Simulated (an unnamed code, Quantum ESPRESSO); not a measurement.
# Li3HSe (Pm-3m): Raman and infrared activity

Wanted: vibrational spectra of Li3HSe (Pm-3m) from linear and non-linear response.

Calculated with Quantum ESPRESSO 8.0 development, patched; DFT LDA, scalar-relativistic, plane waves, PseudoDojo norm-conserving pseudopotentials.

## Step 1: The structure

The structure is cubic, space group Pm-3m (No. 221). The conventional cell has a = 5.206 Å, b = 5.206 Å, c = 5.206 Å, α = 90.00°, β = 90.00°, γ = 90.00°. Nearest to H lie 12 Li at 3.68 Å. Nearest to Se lie 6 Li at 2.60 Å. Nearest to Li lie 2 Se at 2.60 Å. Farther neighbours and most contacts between anions are not listed.

## Step 2: A probe with smearing

A cheap run with smearing and empty bands tells whether the crystal has a gap, which decides between fixed occupations and smearing later on.

probe.in reads:

```
 &control
    calculation='scf',
    prefix='x',
    outdir='./tmp',
    pseudo_dir='./pseudo',
    tprnfor=.true.,
    tstress=.true.,
    verbosity='high',
 /
 &system
    ibrav=0,
    nat=5,
    ntyp=3,
    ecutwfc=86.0,
    occupations='smearing',
    smearing='gaussian',
    degauss=0.01,
 /
 &electrons
    conv_thr=1.0d-07,
    mixing_beta=0.7,
    electron_maxstep=100,
 /
ATOMIC_SPECIES
 H       1.0080  H.upf
 Se     78.9710  Se.upf
 Li      6.9400  Li.upf
CELL_PARAMETERS angstrom
     5.206000000    0.000000000    0.000000000
     0.000000000    5.206000000    0.000000000
     0.000000000    0.000000000    5.206000000
ATOMIC_POSITIONS crystal
 H      0.000000000   0.000000000   0.000000000
 Se     0.500000000   0.500000000   0.500000000
 Li     0.500000000   0.500000000   0.000000000
 Li     0.500000000   0.000000000   0.500000000
 Li     0.000000000   0.500000000   0.500000000
K_POINTS automatic
 4 4 4 0 0 0
```

The run is started by

```sh
OMP_NUM_THREADS=1 mpirun -n 4 pw.x -nk 4 -in probe.in > probe.out
```

The log of the run:

```text
[banners, grids, parts of the stress and lines that vanish by symmetry left out]
Program PWSCF v.8.0dev
     Message from routine setup:
     using ibrav=0 with symmetry is DISCOURAGED, use correct ibrav instead
[...]
kinetic-energy cutoff     =      86.0000  Ry
     charge density cutoff     =     344.0000  Ry
     scf convergence threshold =      1.0E-07
[...]
Exchange-correlation= SLA-PW-NOGX-NOGC
                           (   1   4   0   0   0   0   0)
[...]
48 Sym. Ops., with inversion, found
[...]
(     0          1          0      )
                  (     0          0          1      )
[...]
(  0.0000000  1.0000000  0.0000000 )
                  (  0.0000000  0.0000000  1.0000000 )
[...]
(     0         -1          0      )
                  (     0          0          1      )
[...]
( -1.0000000  0.0000000  0.0000000 )
                  (  0.0000000  1.0000000  0.0000000 )
[...]
number of k points=    10  Gaussian smearing, width (Ry)=  0.0100
[...]
End of self-consistent calculation
[...]
the Fermi energy is     0.6862 ev
!    total energy              =    -286.34291154 Ry
[...]
convergence has been achieved in   7 iterations
[...]
atom    1 type  1   force =     0.00000000    0.00000000    0.00000000
     atom    2 type  2   force =     0.00000000    0.00000000    0.00000000
     atom    3 type  3   force =     0.00000000    0.00000000    0.00000000
     atom    4 type  3   force =     0.00000000    0.00000000    0.00000000
     atom    5 type  3   force =     0.00000000    0.00000000    0.00000000
[...]
Total force =     0.000000     Total SCF correction =     0.000000
[...]
total   stress  (Ry/bohr**3)                   (kbar)     P=      -42.16
[...]
XML data file, charge density, pseudopotentials, collected wavefunctions

   JOB DONE.
```

The job ended after 6.2 s (4 MPI ranks of Intel Xeon 6975P-C (Granite Rapids), shared host).

Read from the output:

| Item | Value |
| --- | --- |
| volume per atom | 28.22 Å³ |
| pressure | -4.216 GPa |
| gap on the k-mesh | 1.823 eV |

A gap of 1.8 eV opens on this mesh, so the crystal is taken as an insulator; the start stands at -4.2 GPa.

## Step 3: Relaxing the cell and atoms

The relaxation runs at a cutoff a fifth above that of the response, since stress converges more slowly with the basis than frequencies do. Forces and stress are brought to rest with tight thresholds.

relax.in reads:

```
 &control
    calculation='vc-relax',
    prefix='x',
    outdir='./tmp',
    pseudo_dir='./pseudo',
    tprnfor=.true.,
    tstress=.true.,
    forc_conv_thr=2.0d-05,
    etot_conv_thr=1.0d-07,
    nstep=40,
 /
 &system
    ibrav=0,
    nat=5,
    ntyp=3,
    ecutwfc=103,
    occupations='fixed',
    nbnd=15,
 /
 &electrons
    conv_thr=1.0d-11,
    mixing_beta=0.7,
    electron_maxstep=100,
 /
 &ions
 /
 &cell
    press_conv_thr=0.2,
 /
ATOMIC_SPECIES
 H       1.0080  H.upf
 Se     78.9710  Se.upf
 Li      6.9400  Li.upf
CELL_PARAMETERS angstrom
     5.206000000    0.000000000    0.000000000
     0.000000000    5.206000000    0.000000000
     0.000000000    0.000000000    5.206000000
ATOMIC_POSITIONS crystal
 H      0.000000000   0.000000000   0.000000000
 Se     0.500000000   0.500000000   0.500000000
 Li     0.500000000   0.500000000   0.000000000
 Li     0.500000000   0.000000000   0.500000000
 Li     0.000000000   0.500000000   0.500000000
K_POINTS automatic
 6 6 6 0 0 0
```

The run is started by

```sh
OMP_NUM_THREADS=1 mpirun -n 4 pw.x -nk 4 -in relax.in > relax.out
```

The log of the run:

```text
[banners, grids, parts of the stress and lines that vanish by symmetry left out]
[banner, memory and clock lines left out]
Program PWSCF v.8.0dev

[...]
kinetic-energy cutoff     =     103.0000  Ry
     charge density cutoff     =     412.0000  Ry
     scf convergence threshold =      1.0E-11
[...]
energy convergence thresh.=      1.0E-07
     force convergence thresh. =      2.0E-05
     press convergence thresh. =      2.0E-01
     Exchange-correlation= SLA-PW-NOGX-NOGC
                           (   1   4   0   0   0   0   0)
[...]
48 Sym. Ops., with inversion, found
[...]
number of k points=    20
[...]
c_bands: 1 eigenvalues not converged on the other pools
[...]
End of self-consistent calculation
[...]
highest occupied, lowest unoccupied level (ev):    -0.0895    1.7348
!    total energy              =    -286.34297807 Ry
[...]
convergence has been achieved in  12 iterations
[...]
atom    1 type  1   force =     0.00000000    0.00000000    0.00000000
     atom    2 type  2   force =     0.00000000    0.00000000    0.00000000
     atom    3 type  3   force =     0.00000000    0.00000000    0.00000000
     atom    4 type  3   force =     0.00000000    0.00000000    0.00000000
     atom    5 type  3   force =     0.00000000    0.00000000    0.00000000
     Total force =     0.000000     Total SCF correction =     0.000000
[...]
total   stress  (Ry/bohr**3)                   (kbar)     P=      -41.86
[...]
number of bfgs steps    =   0
[...]
CELL_PARAMETERS (angstrom)
[...]
ATOMIC_POSITIONS (crystal)
H                0.0000000000        0.0000000000        0.0000000000
Se               0.5000000000        0.5000000000        0.5000000000
Li               0.5000000000        0.5000000000        0.0000000000
Li               0.5000000000        0.0000000000        0.5000000000
[...]
New effective cutoffs (rho, wfc):  417.90  104.48
[...]
End of self-consistent calculation
[...]
highest occupied, lowest unoccupied level (ev):    -0.0239    1.8453
!    total energy              =    -286.34864166 Ry
[...]
convergence has been achieved in   8 iterations
[...]
atom    1 type  1   force =     0.00000000    0.00000000    0.00000000
     atom    2 type  2   force =     0.00000000    0.00000000    0.00000000
     atom    3 type  3   force =     0.00000000    0.00000000    0.00000000
     atom    4 type  3   force =     0.00000000    0.00000000    0.00000000
     atom    5 type  3   force =     0.00000000    0.00000000    0.00000000
     Total force =     0.000000     Total SCF correction =     0.000000
[...]
total   stress  (Ry/bohr**3)                   (kbar)     P=      -40.68
[...]
number of bfgs steps    =   1
[...]
WARNING: bfgs curvature condition failed, Theta= 0.835
[...]
CELL_PARAMETERS (angstrom)
[...]
ATOMIC_POSITIONS (crystal)
[...]
New effective cutoffs (rho, wfc):  427.03  106.76
[...]
End of self-consistent calculation
[...]
highest occupied, lowest unoccupied level (ev):     0.0785    2.0168
!    total energy              =    -286.35665826 Ry
[...]
convergence has been achieved in  10 iterations
[...]
atom    1 type  1   force =     0.00000000    0.00000000    0.00000000
     atom    2 type  2   force =     0.00000000    0.00000000    0.00000000
[...]
number of bfgs steps    =   4
[...]
New effective cutoffs (rho, wfc):  501.71  125.43
[...]
highest occupied, lowest unoccupied level (ev):     1.1089    2.8832
!    total energy              =    -286.39042726 Ry
[...]
convergence has been achieved in  10 iterations
[...]
Total force =     0.000000     Total SCF correction =     0.000000
[...]
total   stress  (Ry/bohr**3)                   (kbar)     P=       -5.46
[...]
number of bfgs steps    =   5
[...]
New effective cutoffs (rho, wfc):  511.50  127.88
[...]
highest occupied, lowest unoccupied level (ev):     1.2589    2.9976
!    total energy              =    -286.39072534 Ry
[...]
convergence has been achieved in  10 iterations
[...]
Total force =     0.000000     Total SCF correction =     0.000000
[...]
total   stress  (Ry/bohr**3)                   (kbar)     P=        1.29
[...]
number of bfgs steps    =   6
[...]
New effective cutoffs (rho, wfc):  509.63  127.41
[...]
highest occupied, lowest unoccupied level (ev):     1.2301    2.9757
!    total energy              =    -286.39074133 Ry
[...]
convergence has been achieved in   7 iterations
[...]
Total force =     0.000000     Total SCF correction =     0.000000
[...]
total   stress  (Ry/bohr**3)                   (kbar)     P=       -0.04
[...]
number of bfgs steps    =   7
[...]
CELL_PARAMETERS (angstrom)
[...]
ATOMIC_POSITIONS (crystal)
[...]
New effective cutoffs (rho, wfc):  509.69  127.42
[...]
End of self-consistent calculation
[...]
highest occupied, lowest unoccupied level (ev):     1.2310    2.9764
!    total energy              =    -286.39074135 Ry
[...]
convergence has been achieved in   5 iterations
[...]
atom    3 type  3   force =     0.00000000    0.00000000    0.00000000
     atom    4 type  3   force =     0.00000000    0.00000000    0.00000000
     atom    5 type  3   force =     0.00000000    0.00000000    0.00000000
     Total force =     0.000000     Total SCF correction =     0.000000
[...]
total   stress  (Ry/bohr**3)                   (kbar)     P=       -0.00
[...]
bfgs converged in   9 scf cycles and   8 bfgs steps
[...]
End of BFGS Geometry Optimization
     Final enthalpy           =    -286.3907413492 Ry
     File ./tmp/x.bfgs deleted, as requested
[...]
CELL_PARAMETERS (angstrom)
[...]
ATOMIC_POSITIONS (crystal)
[...]
Li               0.5000000000        0.0000000000        0.5000000000
Li               0.0000000000        0.5000000000        0.5000000000
[...]
Final scf calculation at the relaxed structure.
[...]
kinetic-energy cutoff     =     103.0000  Ry
     charge density cutoff     =     412.0000  Ry
     scf convergence threshold =      1.0E-13
[...]
press convergence thresh. =      2.0E-01
     Exchange-correlation= SLA-PW-NOGX-NOGC
                           (   1   4   0   0   0   0   0)
[...]
48 Sym. Ops., with inversion, found
[...]
number of k points=    20
[...]
End of self-consistent calculation
[...]
highest occupied, lowest unoccupied level (ev):     1.2310    2.9764
!    total energy              =    -286.39069548 Ry
[...]
convergence has been achieved in  16 iterations
[...]
atom    1 type  1   force =     0.00000000    0.00000000    0.00000000
     atom    2 type  2   force =     0.00000000    0.00000000    0.00000000
     atom    3 type  3   force =     0.00000000    0.00000000    0.00000000
     atom    4 type  3   force =     0.00000000    0.00000000    0.00000000
     atom    5 type  3   force =     0.00000000    0.00000000    0.00000000
     Total force =     0.000000     Total SCF correction =     0.000000
[...]
total   stress  (Ry/bohr**3)                   (kbar)     P=       -0.01
[...]
XML data file, charge density, pseudopotentials, collected wavefunctions
```

Run time: 2.2 min. Hardware: 4 MPI ranks.

The steps of the relaxation:

```tsv
step	energy less that of the first step (eV)	largest force (eV/Å)	pressure (GPa)	volume (Å³)
1	0.0000	0.0000	-4.19	141.10
2	-0.0771	0.0000	-4.07	138.11
3	-0.1861	0.0000	-3.86	133.70
4	-0.3332	0.0000	-3.45	127.27
5	-0.5096	0.0000	-2.59	118.01
6	-0.6456	0.0000	-0.55	104.99
7	-0.6496	0.0000	0.13	101.99
8	-0.6499	0.0000	0.00	102.55
9	-0.6499	0.0000	0.00	102.53
10	-0.6492	0.0000	0.00	102.53
```

```tsv
conventional cell, symmetrised	before	after	change
a (Å)	5.206	4.680	-10.1 %
b (Å)	5.206	4.680	-10.1 %
c (Å)	5.206	4.680	-10.1 %
volume (Å³/atom)	28.22	20.51	-27.3 %
```

The relaxed structure:

```xyz
5
Lattice="4.6804 0.0000 0.0000 0.0000 4.6804 0.0000 0.0000 0.0000 4.6804" Properties=species:S:1:pos:R:3 pbc="T T T"
H     0.0000    0.0000    0.0000
Se    2.3402    2.3402    2.3402
Li    2.3402    2.3402    0.0000
Li    2.3402    0.0000    2.3402
Li    0.0000    2.3402    2.3402
```

The last row of the table of steps is pw.x's closing run on a basis chosen anew for the final cell, so its energy can jump.

Numbers from this step:

```yaml
volume_per_atom: 20.51 Å³
pressure: -0.001 GPa
gap_on_the_k_mesh: 1.745 eV
```

The volume changes by -27.3 % from the cell with which this run began.

## Step 4: Ground state

The response is built on this ground state, so it is converged far tighter than an energy would need. With a gap, occupations are fixed, which also allows the response to an electric field.

scf.in reads:

```
 &control
    calculation='scf',
    prefix='x',
    outdir='./tmp',
    pseudo_dir='./pseudo',
    tprnfor=.true.,
    tstress=.true.,
 /
 &system
    ibrav=0,
    nat=5,
    ntyp=3,
    ecutwfc=86.0,
    occupations='fixed',
    nbnd=15,
 /
 &electrons
    conv_thr=1.0d-12,
    mixing_beta=0.7,
    electron_maxstep=100,
 /
ATOMIC_SPECIES
 H       1.0080  H.upf
 Se     78.9710  Se.upf
 Li      6.9400  Li.upf
CELL_PARAMETERS angstrom
     4.680438766    0.000000000    0.000000000
     0.000000000    4.680438766    0.000000000
     0.000000000    0.000000000    4.680438766
ATOMIC_POSITIONS crystal
 H      0.000000000   0.000000000   0.000000000
 Se     0.500000000   0.500000000   0.500000000
 Li     0.500000000   0.500000000   0.000000000
 Li     0.500000000   0.000000000   0.500000000
 Li     0.000000000   0.500000000   0.500000000
K_POINTS automatic
 6 6 6 0 0 0
```

The run is started by

```sh
OMP_NUM_THREADS=1 mpirun -n 4 pw.x -nk 4 -in scf.in > scf.out
```

The log of the run:

```text
[banners, grids, parts of the stress and lines that vanish by symmetry left out]
[banner, memory and clock lines left out]
Program PWSCF v.8.0dev

[...]
kinetic-energy cutoff     =      86.0000  Ry
     charge density cutoff     =     344.0000  Ry
     scf convergence threshold =      1.0E-12
[...]
Exchange-correlation= SLA-PW-NOGX-NOGC
                           (   1   4   0   0   0   0   0)
[...]
48 Sym. Ops., with inversion, found
[...]
number of k points=    20
[...]
End of self-consistent calculation
[...]
highest occupied, lowest unoccupied level (ev):     1.2310    2.9765
!    total energy              =    -286.39065527 Ry
[...]
convergence has been achieved in  15 iterations
[...]
atom    1 type  1   force =     0.00000000    0.00000000    0.00000000
     atom    2 type  2   force =     0.00000000    0.00000000    0.00000000
     atom    3 type  3   force =     0.00000000    0.00000000    0.00000000
     atom    4 type  3   force =     0.00000000    0.00000000    0.00000000
     atom    5 type  3   force =     0.00000000    0.00000000    0.00000000
     Total force =     0.000000     Total SCF correction =     0.000000
[...]
total   stress  (Ry/bohr**3)                   (kbar)     P=       -0.02
[...]
XML data file, charge density, pseudopotentials, collected wavefunctions
```

Wall time 10 s (4 MPI ranks).

Numbers from this step:

| Quantity | Value |
| --- | --- |
| pressure | -0.002 GPa |
| gap on the k-mesh | 1.746 eV |

The cell stands at -0.002 GPa, close enough for phonons.

(Continued in part 2 of 3.)

[Host names and launcher messages were left out of these logs when they were recorded.]

[Logs are printed without paths, hosts, clocks, repeated set-up lines and the standing remarks that a program may print on its own settings, such as how far it seeks lower states.]

[Hosts, paths, dates, database ids (printed as entryN), source tags and the programs' standing remarks are cut or masked in the printed files.]
